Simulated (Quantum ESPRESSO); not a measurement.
## Cu3TeF (invented, antiperovskite type): band edges, effective masses and transport

Wanted: the gap, valleys, effective masses and constant-relaxation-time transport of Cu3TeF (invented, antiperovskite type).

Program: Quantum ESPRESSO 7.5. Level of theory: DFT PBEsol, scalar-relativistic, plane waves, GBRV ultrasoft pseudopotentials. Results are calculated unless marked as measured.

### Step 1. Starting point

The structure is cubic, space group Pm-3m (No. 221). Conventional cell: a = 5.960 Å, b = 5.960 Å, c = 5.960 Å, α = 90.00°, β = 90.00°, γ = 90.00°. Nearest to F lie 12 Cu at 4.21 Å. Nearest to Te lie 6 Cu at 2.98 Å. Nearest to Cu lie 2 Te at 2.98 Å. Farther neighbours and most contacts between anions are not listed.

Coordinates:

```cif
data_structure
_symmetry_space_group_name_H-M 'Pm-3m'
_symmetry_Int_Tables_number 221
_cell_length_a 5.9600
_cell_length_b 5.9600
_cell_length_c 5.9600
_cell_angle_alpha 90.000
_cell_angle_beta 90.000
_cell_angle_gamma 90.000
_cell_volume 211.71
loop_
_atom_site_label
_atom_site_type_symbol
_atom_site_symmetry_multiplicity
_atom_site_Wyckoff_symbol
_atom_site_fract_x
_atom_site_fract_y
_atom_site_fract_z
_atom_site_occupancy
F1 F 1 a 0.00000 0.00000 0.00000 1
Te1 Te 1 b 0.50000 0.50000 0.50000 1
Cu1 Cu 3 c 0.50000 0.50000 0.00000 1
```

### Step 2. A first look on a coarse mesh

A cheap first run: it tells metal from semiconductor and sets the mesh and the occupations of what follows.

Contents of probe.in:

```
 &control
    calculation='scf',
    prefix='x',
    outdir='./tmp',
    pseudo_dir='./pseudo',
    tprnfor=.true.,
    tstress=.true.,
    verbosity='high',
 /
 &system
    ibrav=0,
    nat=5,
    ntyp=3,
    ecutwfc=45.0,
    ecutrho=270.0,
    occupations='smearing',
    smearing='gaussian',
    degauss=0.01,
 /
 &electrons
    conv_thr=1.0d-07,
    mixing_beta=0.7,
    electron_maxstep=100,
 /
ATOMIC_SPECIES
 F      18.9984  F.upf
 Te    127.6000  Te.upf
 Cu     63.5460  Cu.upf
CELL_PARAMETERS angstrom
     5.960000000    0.000000000    0.000000000
     0.000000000    5.960000000    0.000000000
     0.000000000    0.000000000    5.960000000
ATOMIC_POSITIONS crystal
 F      0.000000000   0.000000000   0.000000000
 Te     0.500000000   0.500000000   0.500000000
 Cu     0.500000000   0.500000000   0.000000000
 Cu     0.500000000   0.000000000   0.500000000
 Cu     0.000000000   0.500000000   0.500000000
K_POINTS automatic
 4 4 4 0 0 0
```

Launch:

```bash
$ OMP_NUM_THREADS=1 mpirun -n 4 pw.x -nk 4 -in probe.in > probe.out
```

Output:

```text
Program PWSCF v.7.5

     This program is part of the open-source Quantum ESPRESSO suite
     for quantum simulation of materials; please cite
         "P. Giannozzi et al., J. Phys.:Condens. Matter 21 395502 (2009);
         "P. Giannozzi et al., J. Phys.:Condens. Matter 29 465901 (2017);
         "P. Giannozzi et al., J. Chem. Phys. 152 154105 (2020);
     in publications or presentations arising from this work. More details at

     Message from routine setup:
     using ibrav=0 with symmetry is DISCOURAGED, use correct ibrav instead

     G-vector sticks info
     --------------------
     sticks:   dense  smooth     PW     G-vecs:    dense   smooth      PW
     Sum        2733    1813    517               107111    58077    9045

     Using Slab Decomposition

     bravais-lattice index     =            0
     lattice parameter (alat)  =      11.2628  a.u.
     unit-cell volume          =    1428.6814 (a.u.)^3
     number of atoms/cell      =            5
     number of atomic types    =            3
     number of electrons       =        70.00
     number of Kohn-Sham states=           42
     kinetic-energy cutoff     =      45.0000  Ry
     charge density cutoff     =     270.0000  Ry
     scf convergence threshold =      1.0E-07
     mixing beta               =       0.7000
     number of iterations used =            8  plain     mixing
     Exchange-correlation= SLA  PW   PSX  PSC
                           (   1   4  10   8   0   0   0)

     celldm(1)=  11.262768  celldm(2)=   0.000000  celldm(3)=   0.000000
     celldm(4)=   0.000000  celldm(5)=   0.000000  celldm(6)=   0.000000

     crystal axes: (cart. coord. in units of alat)
               a(1) = (   1.000000   0.000000   0.000000 )
               a(2) = (   0.000000   1.000000   0.000000 )
               a(3) = (   0.000000   0.000000   1.000000 )

     reciprocal axes: (cart. coord. in units 2 pi/alat)
               b(1) = (  1.000000  0.000000  0.000000 )
               b(2) = (  0.000000  1.000000  0.000000 )
               b(3) = (  0.000000  0.000000  1.000000 )

     PseudoPot. # 1 for F  read from file:
     ./pseudo/F.upf
     Pseudo is Ultrasoft, Zval =  7.0
     Using radial grid of  799 points,  4 beta functions with:
                l(1) =   0
                l(2) =   0
                l(3) =   1
                l(4) =   1
     Q(r) pseudized with  8 coefficients,  rinner =    0.950   0.950   0.950

     PseudoPot. # 2 for Te read from file:
     ./pseudo/Te.upf
     Pseudo is Ultrasoft + core correction, Zval =  6.0
     Using radial grid of  891 points,  5 beta functions with:
                l(1) =   0
                l(2) =   0
                l(3) =   1
                l(4) =   1
                l(5) =   2
     Q(r) pseudized with  6 coefficients,  rinner =    1.800   1.800   1.800
                                                       1.800   1.800

     PseudoPot. # 3 for Cu read from file:
     ./pseudo/Cu.upf
     Pseudo is Ultrasoft + core correction, Zval = 19.0
     Using radial grid of  867 points,  6 beta functions with:
                l(1) =   0
                l(2) =   0
                l(3) =   1
                l(4) =   1
                l(5) =   2
                l(6) =   2
     Q(r) pseudized with  8 coefficients,  rinner =    1.150   1.150   1.150
                                                       1.150   1.150

     atomic species   valence    mass     pseudopotential
     F                 7.00    18.99840     F ( 1.00)
     Te                6.00   127.60000     Te( 1.00)
     Cu               19.00    63.54600     Cu( 1.00)

     48 Sym. Ops., with inversion, found

                                    s                        frac. trans.

      isym =  1     identity

 cryst.   s( 1) = (     1          0          0      )
                  (     0          1          0      )
                  (     0          0          1      )

 cart.    s( 1) = (  1.0000000  0.0000000  0.0000000 )
                  (  0.0000000  1.0000000  0.0000000 )
                  (  0.0000000  0.0000000  1.0000000 )

      isym =  2     180 deg rotation - cart. axis [0,0,1]

 cryst.   s( 2) = (    -1          0          0      )
                  (     0         -1          0      )
                  (     0          0          1      )

 cart.    s( 2) = ( -1.0000000  0.0000000  0.0000000 )
                  (  0.0000000 -1.0000000  0.0000000 )
                  (  0.0000000  0.0000000  1.0000000 )

      isym =  3     180 deg rotation - cart. axis [0,1,0]

 cryst.   s( 3) = (    -1          0          0      )
                  (     0          1          0      )
                  (     0          0         -1      )

 cart.    s( 3) = ( -1.0000000  0.0000000  0.0000000 )
                  (  0.0000000  1.0000000  0.0000000 )
                  (  0.0000000  0.0000000 -1.0000000 )

      isym =  4     180 deg rotation - cart. axis [1,0,0]

 cryst.   s( 4) = (     1          0          0      )
                  (     0         -1          0      )
                  (     0          0         -1      )

 cart.    s( 4) = (  1.0000000  0.0000000  0.0000000 )
                  (  0.0000000 -1.0000000  0.0000000 )
                  (  0.0000000  0.0000000 -1.0000000 )

      isym =  5     180 deg rotation - cart. axis [1,1,0]

 cryst.   s( 5) = (     0          1          0      )
[...]
cart.    s( 5) = (  0.0000000  1.0000000  0.0000000 )
[...]
isym =  6     180 deg rotation - cart. axis [1,-1,0]

 cryst.   s( 6) = (     0         -1          0      )
[...]
cart.    s( 6) = (  0.0000000 -1.0000000  0.0000000 )
[...]
isym =  7      90 deg rotation - cart. axis [0,0,-1]

 cryst.   s( 7) = (     0         -1          0      )
[...]
cart.    s( 7) = (  0.0000000  1.0000000  0.0000000 )
[...]
isym =  8      90 deg rotation - cart. axis [0,0,1]

 cryst.   s( 8) = (     0          1          0      )
[...]
cart.    s( 8) = (  0.0000000 -1.0000000  0.0000000 )
[...]
isym =  9     180 deg rotation - cart. axis [1,0,1]

 cryst.   s( 9) = (     0          0          1      )
[...]
cart.    s( 9) = (  0.0000000  0.0000000  1.0000000 )
[...]
isym = 10     180 deg rotation - cart. axis [-1,0,1]

 cryst.   s(10) = (     0          0         -1      )
[...]
cart.    s(10) = (  0.0000000  0.0000000 -1.0000000 )
[...]
occupation numbers
[...]
0.0000   0.0000

          k = 0.0000 0.2500 0.2500 (  7275 PWs)   bands (ev):

  -110.2935-110.2934-110.2934 -67.9531 -67.9531 -67.9531 -67.8724 -67.8724
[...]
5.2230   5.4420

     occupation numbers
[...]
0.0000   0.0000

          k = 0.0000 0.2500-0.5000 (  7312 PWs)   bands (ev):

  -110.2935-110.2935-110.2935 -67.9531 -67.9531 -67.9531 -67.8724 -67.8724
[...]
5.1683   5.2959

     occupation numbers
[...]
0.0000   0.0000

          k = 0.0000-0.5000-0.5000 (  7316 PWs)   bands (ev):

  -110.2935-110.2935-110.2935 -67.9531 -67.9531 -67.9531 -67.8724 -67.8724
[...]
4.7014   5.4149

     occupation numbers
[...]
0.0000   0.0000

          k = 0.2500 0.2500 0.2500 (  7256 PWs)   bands (ev):

  -110.2935-110.2934-110.2934 -67.9531 -67.9531 -67.9531 -67.8724 -67.8724
[...]
4.0527   6.6017

     occupation numbers
[...]
0.0000   0.0000

          k = 0.2500 0.2500-0.5000 (  7296 PWs)   bands (ev):

  -110.2935-110.2935-110.2934 -67.9531 -67.9531 -67.9531 -67.8724 -67.8724
[...]
4.0633   5.5008

     occupation numbers
[...]
0.0000   0.0000

          k = 0.2500-0.5000-0.5000 (  7292 PWs)   bands (ev):

  -110.2935-110.2935-110.2935 -67.9531 -67.9531 -67.9531 -67.8724 -67.8724
[...]
3.7144   5.5213

     occupation numbers
[...]
0.0000   0.0000

          k =-0.5000-0.5000-0.5000 (  7208 PWs)   bands (ev):

  -110.2934-110.2934-110.2934 -67.9531 -67.9531 -67.9531 -67.8724 -67.8724
[...]
-3.2236  -1.0124  -1.0124  -1.0124  -0.9906  -0.9906  -0.9906  -0.9264
    -0.8439  -0.8439  -0.8439  -0.8419  -0.8419  -0.5526  -0.5526  -0.5526
    -0.1118  -0.1118  -0.1118   3.0693   3.0693   3.0693   3.6720   3.6720
     3.6720   5.5303

     occupation numbers
     1.0000   1.0000   1.0000   1.0000   1.0000   1.0000   1.0000   1.0000
     1.0000   1.0000   1.0000   1.0000   1.0000   1.0000   1.0000   1.0000
     1.0000   1.0000   1.0000   1.0000   1.0000   1.0000   1.0000   1.0000
     1.0000   1.0000   1.0000   1.0000   1.0000   1.0000   1.0000   1.0000
     0.9993   0.9993   0.9993   0.0000   0.0000   0.0000   0.0000   0.0000
     0.0000   0.0000

     the Fermi energy is     0.1968 ev

!    total energy              =   -1284.89146977 Ry
     estimated scf accuracy    <       0.00000002 Ry
     smearing contrib. (-TS)   =      -0.00076139 Ry
     internal energy E=F+TS    =   -1284.89070838 Ry

     The total energy is F=E-TS. E is the sum of the following terms:
     one-electron contribution =   -1395.51402578 Ry
     hartree contribution      =     708.15722888 Ry
     xc contribution           =    -138.18522116 Ry
     ewald contribution        =    -459.34869032 Ry

     convergence has been achieved in  35 iterations

     Forces acting on atoms (cartesian axes, Ry/au):

     atom    1 type  1   force =     0.00000000    0.00000000    0.00000000
     atom    2 type  2   force =     0.00000000    0.00000000    0.00000000
     atom    3 type  3   force =     0.00000000    0.00000000    0.00000000
     atom    4 type  3   force =     0.00000000    0.00000000    0.00000000
     atom    5 type  3   force =     0.00000000    0.00000000    0.00000000
     The non-local contrib.  to forces
     atom    1 type  1   force =     0.00000000    0.00000000    0.00000000
     atom    2 type  2   force =     0.00000000    0.00000000    0.00000000
     atom    3 type  3   force =     0.00000000    0.00000000    0.00000000
     atom    4 type  3   force =     0.00000000    0.00000000    0.00000000
     atom    5 type  3   force =     0.00000000    0.00000000    0.00000000
     The ionic contribution  to forces
     atom    1 type  1   force =    -0.00000000   -0.00000000   -0.00000000
     atom    2 type  2   force =     0.00000000    0.00000000    0.00000000
     atom    3 type  3   force =     0.00000000    0.00000000   -0.00000000
     atom    4 type  3   force =     0.00000000   -0.00000000    0.00000000
     atom    5 type  3   force =    -0.00000000    0.00000000    0.00000000
     The local contribution  to forces
     atom    1 type  1   force =     0.00000000   -0.00000000    0.00000000
[...]
The core correction contribution to forces
[...]
The Hubbard contrib.    to forces
[...]
atom    3 type  3   force =     0.00000000    0.00000000    0.00000000
     atom    4 type  3   force =     0.00000000    0.00000000    0.00000000
     atom    5 type  3   force =     0.00000000    0.00000000    0.00000000
     The SCF correction term to forces
     atom    1 type  1   force =    -0.00000000   -0.00000000    0.00000000
     atom    2 type  2   force =     0.00000000    0.00000000   -0.00000000
     atom    3 type  3   force =    -0.00000000    0.00000000    0.00000000
     atom    4 type  3   force =    -0.00000000    0.00000000    0.00000000
     atom    5 type  3   force =    -0.00000000   -0.00000000    0.00000000

     Total force =     0.000000     Total SCF correction =     0.000000

     Computing stress (Cartesian axis) and pressure

          total   stress  (Ry/bohr**3)                   (kbar)     P=      -69.21
  -0.00047049   0.00000000   0.00000000          -69.21        0.00        0.00
   0.00000000  -0.00047049   0.00000000            0.00      -69.21        0.00
   0.00000000   0.00000000  -0.00047049            0.00        0.00      -69.21

     kinetic stress (kbar)  10094.49      0.00      0.00
                                0.00  10094.49      0.00
                                0.00      0.00  10094.49

     local   stress (kbar) -20095.17      0.00     -0.00
                                0.00 -20095.17      0.00
                               -0.00      0.00 -20095.17

     nonloc. stress (kbar)   5654.34      0.00      0.00
                                0.00   5654.34      0.00
                                0.00      0.00   5654.34

     hartree stress (kbar)  24305.29     -0.00      0.00
                               -0.00  24305.29     -0.00
                                0.00     -0.00  24305.29

     exc-cor stress (kbar)  -3028.54      0.00     -0.00
                                0.00  -3028.54      0.00
                               -0.00      0.00  -3028.54

     corecor stress (kbar)  -1233.91     -0.00      0.00
                               -0.00  -1233.91      0.00
                                0.00      0.00  -1233.91

     ewald   stress (kbar) -15765.71      0.00      0.00
                                0.00 -15765.71      0.00
                                0.00      0.00 -15765.71

     hubbard stress (kbar)      0.00      0.00      0.00
                                0.00      0.00      0.00
                                0.00      0.00      0.00

     DFT-D   stress (kbar)      0.00      0.00      0.00
[...]
XDM     stress (kbar)      0.00      0.00      0.00
[...]
dft-nl  stress (kbar)      0.00      0.00      0.00
                                0.00      0.00      0.00
                                0.00      0.00      0.00

     TS-vdW  stress (kbar)      0.00      0.00      0.00
                                0.00      0.00      0.00
                                0.00      0.00      0.00

     MDB     stress (kbar)      0.00      0.00      0.00
                                0.00      0.00      0.00
                                0.00      0.00      0.00

     3D-RISM stress (kbar)      0.00      0.00      0.00
                                0.00      0.00      0.00
                                0.00      0.00      0.00

     Writing all to output data dir ./tmp/x.save/ :
     XML data file, charge density, pseudopotentials, collected wavefunctions

   JOB DONE.
```

Elapsed: 69 s, on 4 MPI ranks of Arm Neoverse V1, shared host; peak memory 0.22 GiB; 4.6 min of CPU time.

This step gave:

| Item | Value |
| --- | --- |
| free energy | -17481.8390 eV |
| energy per atom | -3496.3668 eV |
| volume per atom | 42.34 Å³ |
| pressure | -6.921 GPa |
| gap on the ground-state mesh | 0 eV |

The cell starts stretched (-6.9 GPa), and the mesh shows no gap.

(Part 1 of 6 ends here.)

[Launcher and loader lines and one remark on files are left out of these logs.]

[Logs are printed without paths, hosts, clocks, repeated set-up lines and the standing remarks that a program may print on its own settings, such as how far it seeks lower states.]

[Hosts, paths, dates, database ids (printed as entryN), source tags and the programs' standing remarks are cut or masked in the printed files.]
